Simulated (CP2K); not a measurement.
# Near-edge X-ray absorption of 2-pyrrolidone by TDDFT, part 2 of 3

Where do the core excitations of 2-pyrrolidone lie (C K edge), and which settings decide that?

CP2K 2026.2; core excitations of 2-pyrrolidone by linear-response TDDFT with core-valence separation.

So far. Step 2 (Geometry): The optimisation converged. Bond lengths (Å): O1–C2 1.231, C2–C3 1.532, C2–N6 1.378, C3–C4 1.537, C4–C5 1.546, C5–N6 1.459, C–H 1.095 to 1.104, N–H 1.015.

**4. GW2X correction, C K edge**

Level of this step: core excitations by linear-response TDDFT with core-valence separation, all-electron GAPW, PBEh(45%), GW2X correction of the core level (CP2K).

Changed: GW2X switched on. The orbitals of the earlier run with this functional and basis are copied in, so most of the SCF is skipped.

File run.inp:

```
&GLOBAL
  PROJECT mol
  RUN_TYPE ENERGY
  PRINT_LEVEL LOW
  PREFERRED_DIAG_LIBRARY SCALAPACK
&END GLOBAL
&FORCE_EVAL
  &DFT
    BASIS_SET_FILE_NAME EMSL_BASIS_SETS
    POTENTIAL_FILE_NAME POTENTIAL
    AUTO_BASIS RI_XAS MEDIUM
    CHARGE 0
    &MGRID
      CUTOFF 300
      REL_CUTOFF 50
      NGRIDS 5
    &END MGRID
    &QS
      METHOD GAPW
    &END QS
    &POISSON
      PERIODIC NONE
      PSOLVER WAVELET
    &END POISSON
    &SCF
      SCF_GUESS RESTART
      EPS_SCF 1.0E-07
      MAX_SCF 60
    &END SCF
    &XC
      &XC_FUNCTIONAL
        &HYB_GGA_XC_PBEH
          _BETA 0.45
        &END HYB_GGA_XC_PBEH
      &END XC_FUNCTIONAL
      &HF
        FRACTION 0.45
        &MEMORY
          MAX_MEMORY 6000
        &END MEMORY
      &END HF
    &END XC
    &XAS_TDP
      &DONOR_STATES
        DEFINE_EXCITED BY_INDEX
        ATOM_LIST 2 3 4 5
        STATE_TYPES 1s 1s 1s 1s
        N_SEARCH 6
        LOCALIZE
      &END DONOR_STATES
      TAMM_DANCOFF T
      N_EXCITED 30
      GRID C 150 200
      &KERNEL
        RI_REGION 3
        &XC_FUNCTIONAL
          &HYB_GGA_XC_PBEH
            _BETA 0.45
          &END HYB_GGA_XC_PBEH
        &END XC_FUNCTIONAL
        &EXACT_EXCHANGE
          FRACTION 0.45
        &END EXACT_EXCHANGE
      &END KERNEL
      &GW2X
      &END GW2X
    &END XAS_TDP
    &LOCALIZE
    &END LOCALIZE
  &END DFT
  &SUBSYS
    &CELL
      ABC 13 13 13
      PERIODIC NONE
    &END CELL
    &TOPOLOGY
      &CENTER_COORDINATES
      &END CENTER_COORDINATES
    &END TOPOLOGY
    &COORD
      O     2.435278    0.945063   -0.141295
      C     1.278149    0.530984   -0.079074
      C     0.804823   -0.924744   -0.131964
      C    -0.671006   -0.870311    0.293078
      C    -1.112337    0.572825   -0.044086
      N     0.145464    1.307612    0.035139
      H     0.931316   -1.276314   -1.167352
      H     1.436929   -1.553477    0.504460
      H    -0.755778   -1.032315    1.375838
      H    -1.300930   -1.615700   -0.206037
      H    -1.555050    0.636602   -1.052962
      H    -1.848181    0.963208    0.671779
      H     0.211322    2.316566   -0.057522
    &END COORD
    &KIND O
      BASIS_SET aug-cc-pVDZ
      POTENTIAL ALL
    &END KIND
    &KIND C
      BASIS_SET aug-cc-pVDZ
      POTENTIAL ALL
    &END KIND
    &KIND N
      BASIS_SET aug-cc-pVDZ
      POTENTIAL ALL
    &END KIND
    &KIND H
      BASIS_SET aug-cc-pVDZ
      POTENTIAL ALL
    &END KIND
  &END SUBSYS
&END FORCE_EVAL
```

The run is started by

```
$ OMP_NUM_THREADS=2 cp2k.psmp -i run.inp -o run.out
```

Numbers of over 12 decimals in the logs are rounded to 6 here.

The program printed:

```text
 [... SCF ...]
 Total energy:                                              -286.370583
 [...]
  # Start of calculations for donor state of type 1s for atom   3 of kind C
    The following localized MO(s) have been associated with the donor state(s)
    based on the overlap with the components of a minimal STO basis:
                                             Spin   MO index     overlap(sum)
                                                1          6          0.99092
    The next best overlap for spin 1 is 0.00000 for MO with index    1
    Mulliken population analysis retricted to the associated MO(s) yields:
                                                  Spin  MO index     charge
                                                     1         6      0.991
    - GW2X correction for donor MO with spin  1 and MO index    6:
                             iteration                convergence (eV)
                                     1                       11.640644
                                     2                        1.407689
                                     3                        0.009961
      Final GW2X shift for this donor MO (eV):   6.033031
    Calculations done:
    First singlet XAS excitation energy (eV):                289.966750
    Ionization potentials for XPS (GW2X):                    292.261519
  # Start of calculations for donor state of type 1s for atom   4 of kind C
    The following localized MO(s) have been associated with the donor state(s)
    based on the overlap with the components of a minimal STO basis:
                                             Spin   MO index     overlap(sum)
                                                1          5          0.99146
    The next best overlap for spin 1 is 0.00000 for MO with index    1
    Mulliken population analysis retricted to the associated MO(s) yields:
                                                  Spin  MO index     charge
                                                     1         5      0.991
    - GW2X correction for donor MO with spin  1 and MO index    5:
                             iteration                convergence (eV)
                                     1                       11.640120
[...]
Final GW2X shift for this donor MO (eV):   6.026762
    Calculations done:
    First singlet XAS excitation energy (eV):                290.069005
    Ionization potentials for XPS (GW2X):                    292.396012
  # Computing the RI 3-center Exchange integrals for batch    2(/   2) of 2 atoms of kind: C
  # Start of calculations for donor state of type 1s for atom   2 of kind C
    The following localized MO(s) have been associated with the donor state(s)
    based on the overlap with the components of a minimal STO basis:
                                             Spin   MO index     overlap(sum)
                                                1          3          0.99988
    The next best overlap for spin 1 is 0.00000 for MO with index    1
    Mulliken population analysis retricted to the associated MO(s) yields:
                                                  Spin  MO index     charge
                                                     1         3      1.000
    - GW2X correction for donor MO with spin  1 and MO index    3:
                             iteration                convergence (eV)
[...]
Final GW2X shift for this donor MO (eV):   6.360024
    Calculations done:
    First singlet XAS excitation energy (eV):                289.615894
    Ionization potentials for XPS (GW2X):                    295.130372
  # Start of calculations for donor state of type 1s for atom   5 of kind C
    The following localized MO(s) have been associated with the donor state(s)
    based on the overlap with the components of a minimal STO basis:
                                             Spin   MO index     overlap(sum)
                                                1          4          0.99290
    The next best overlap for spin 1 is 0.00000 for MO with index    1
    Mulliken population analysis retricted to the associated MO(s) yields:
                                                  Spin  MO index     charge
                                                     1         4      0.993
    - GW2X correction for donor MO with spin  1 and MO index    4:
                             iteration                convergence (eV)
[...]
2                        1.381212
                                     3                        0.009516
      Final GW2X shift for this donor MO (eV):   6.114599
    Calculations done:
    First singlet XAS excitation energy (eV):                290.913558
    Ionization potentials for XPS (GW2X):                    293.357349
  !===========================================================================!
  !     End of TDDFPT driven X-rays absorption spectroscopy calculations      !
  !===========================================================================!
 ENERGY| Total FORCE_EVAL ( QS ) energy [hartree]           -284.901477
```

Run time: 38 s. Hardware: 2 threads of Arm Neoverse V2, shared host; peak memory 2.3 GiB; 68 s of CPU time.

The closing ENERGY line (-284.901 Ha) differs from the SCF total energy (-286.371 Ha); it is printed after the GW2X step and isn't used here.

Against PBEh(45%) in aug-cc-pVDZ, the leading lines move by +6.36 eV (C2, to 289.62), +6.04 eV (C3, to 289.97), +6.03 eV (C4, to 290.07) and +6.11 eV (C5, to 290.91).

| atom | GW2X shift (eV) | core ionisation energy (eV) | leading line (eV) | term value (eV) |
| --- | --- | --- | --- | --- |
| C2 | 6.36 | 295.13 | 289.62 | 5.51 |
| C3 | 6.03 | 292.26 | 289.97 | 2.29 |
| C4 | 6.03 | 292.40 | 290.07 | 2.33 |
| C5 | 6.11 | 293.36 | 290.91 | 2.45 |

**5. Another basis, C K edge**

Changed: basis from aug-cc-pVDZ to 6-31G*.

File run.inp:

```
&GLOBAL
  PROJECT mol
  RUN_TYPE ENERGY
  PRINT_LEVEL LOW
  PREFERRED_DIAG_LIBRARY SCALAPACK
&END GLOBAL
&FORCE_EVAL
  &DFT
    BASIS_SET_FILE_NAME EMSL_BASIS_SETS
    POTENTIAL_FILE_NAME POTENTIAL
    AUTO_BASIS RI_XAS MEDIUM
    CHARGE 0
    &MGRID
      CUTOFF 300
      REL_CUTOFF 50
      NGRIDS 5
    &END MGRID
    &QS
      METHOD GAPW
    &END QS
    &POISSON
      PERIODIC NONE
      PSOLVER WAVELET
    &END POISSON
    &SCF
      SCF_GUESS ATOMIC
      EPS_SCF 1.0E-07
      MAX_SCF 60
    &END SCF
    &XC
      &XC_FUNCTIONAL
        &HYB_GGA_XC_PBEH
          _BETA 0.45
        &END HYB_GGA_XC_PBEH
      &END XC_FUNCTIONAL
      &HF
        FRACTION 0.45
        &MEMORY
          MAX_MEMORY 6000
        &END MEMORY
      &END HF
    &END XC
    &XAS_TDP
      &DONOR_STATES
        DEFINE_EXCITED BY_INDEX
        ATOM_LIST 2 3 4 5
        STATE_TYPES 1s 1s 1s 1s
        N_SEARCH 6
        LOCALIZE
      &END DONOR_STATES
      TAMM_DANCOFF T
      N_EXCITED 30
      GRID C 150 200
      &KERNEL
        RI_REGION 3
        &XC_FUNCTIONAL
          &HYB_GGA_XC_PBEH
            _BETA 0.45
          &END HYB_GGA_XC_PBEH
        &END XC_FUNCTIONAL
        &EXACT_EXCHANGE
          FRACTION 0.45
        &END EXACT_EXCHANGE
      &END KERNEL
    &END XAS_TDP
    &LOCALIZE
    &END LOCALIZE
  &END DFT
  &SUBSYS
    &CELL
      ABC 13 13 13
      PERIODIC NONE
    &END CELL
    &TOPOLOGY
      &CENTER_COORDINATES
      &END CENTER_COORDINATES
    &END TOPOLOGY
    &COORD
      O     2.435278    0.945063   -0.141295
      C     1.278149    0.530984   -0.079074
      C     0.804823   -0.924744   -0.131964
      C    -0.671006   -0.870311    0.293078
      C    -1.112337    0.572825   -0.044086
      N     0.145464    1.307612    0.035139
      H     0.931316   -1.276314   -1.167352
      H     1.436929   -1.553477    0.504460
      H    -0.755778   -1.032315    1.375838
      H    -1.300930   -1.615700   -0.206037
      H    -1.555050    0.636602   -1.052962
      H    -1.848181    0.963208    0.671779
      H     0.211322    2.316566   -0.057522
    &END COORD
    &KIND O
      BASIS_SET 6-31G*
      POTENTIAL ALL
    &END KIND
    &KIND C
      BASIS_SET 6-31G*
      POTENTIAL ALL
    &END KIND
    &KIND N
      BASIS_SET 6-31G*
      POTENTIAL ALL
    &END KIND
    &KIND H
      BASIS_SET 6-31G*
      POTENTIAL ALL
    &END KIND
  &END SUBSYS
&END FORCE_EVAL
```

The program printed:

```text
 [... SCF ...]
 Total energy:                                              -286.323949
 [...]
  # Start of calculations for donor state of type 1s for atom   3 of kind C
    The following localized MO(s) have been associated with the donor state(s)
    based on the overlap with the components of a minimal STO basis:
                                             Spin   MO index     overlap(sum)
                                                1          6          0.99698
[...]
Mulliken population analysis retricted to the associated MO(s) yields:
                                                  Spin  MO index     charge
                                                     1         4      0.998
    Calculations done:
    First singlet XAS excitation energy (eV):                285.947012
  !===========================================================================!
  !     End of TDDFPT driven X-rays absorption spectroscopy calculations      !
  !===========================================================================!
 ENERGY| Total FORCE_EVAL ( QS ) energy [hartree]           -286.323949
```

It took 40 s on 2 threads; peak memory 1.2 GiB; 62 s of CPU time.

Against PBEh(45%) in aug-cc-pVDZ, the leading lines move by +0.14 eV (C2, to 283.40), +1.17 eV (C4, to 285.21) and +1.15 eV (C5, to 285.95). For C3 the rule picks another line of the list in the two runs, so no shift is given. The next line of C2 over the strength cut lies 5.74 eV higher, against 5.11.

| atom | energy (eV) | states | strength, one atom |
| --- | --- | --- | --- |
| C2 (bonded to C, N and O) | 283.40 | 1 | 0.0746 |
|  | 289.14 | 1 | 0.0028 |
|  | 289.83 | 1 | 0.0343 |
|  | 290.00 | 1 | 0.0017 |
| C3 (bonded to 2 C and 2 H) | 284.18 | 1 | 0.0045 |
|  | 285.50 | 1 | 0.0201 |
|  | 286.10 | 1 | 0.0342 |
|  | 286.38 | 1 | 0.0368 |
| C4 (bonded to 2 C and 2 H) | 285.21 | 1 | 0.0191 |
|  | 285.36 | 1 | 0.0245 |
|  | 285.79 | 1 | 0.0257 |
|  | 286.73 | 1 | 0.0304 |
| C5 (bonded to C, N and 2 H) | 285.95 | 1 | 0.0372 |
|  | 286.16 | 1 | 0.0127 |
|  | 286.44 | 1 | 0.0432 |
|  | 286.75 | 1 | 0.0206 |

(Continued in part 3 of 3.)

[Banner, clock and machine lines of the logs are left out without a mark of their own.]

[Logs are printed without paths, hosts, clocks, repeated set-up lines and the standing remarks that a program may print on its own settings, such as how far it seeks lower states.]

[Hosts, paths, dates, database ids (printed as entryN), source tags and the programs' standing remarks are cut or masked in the printed files.]
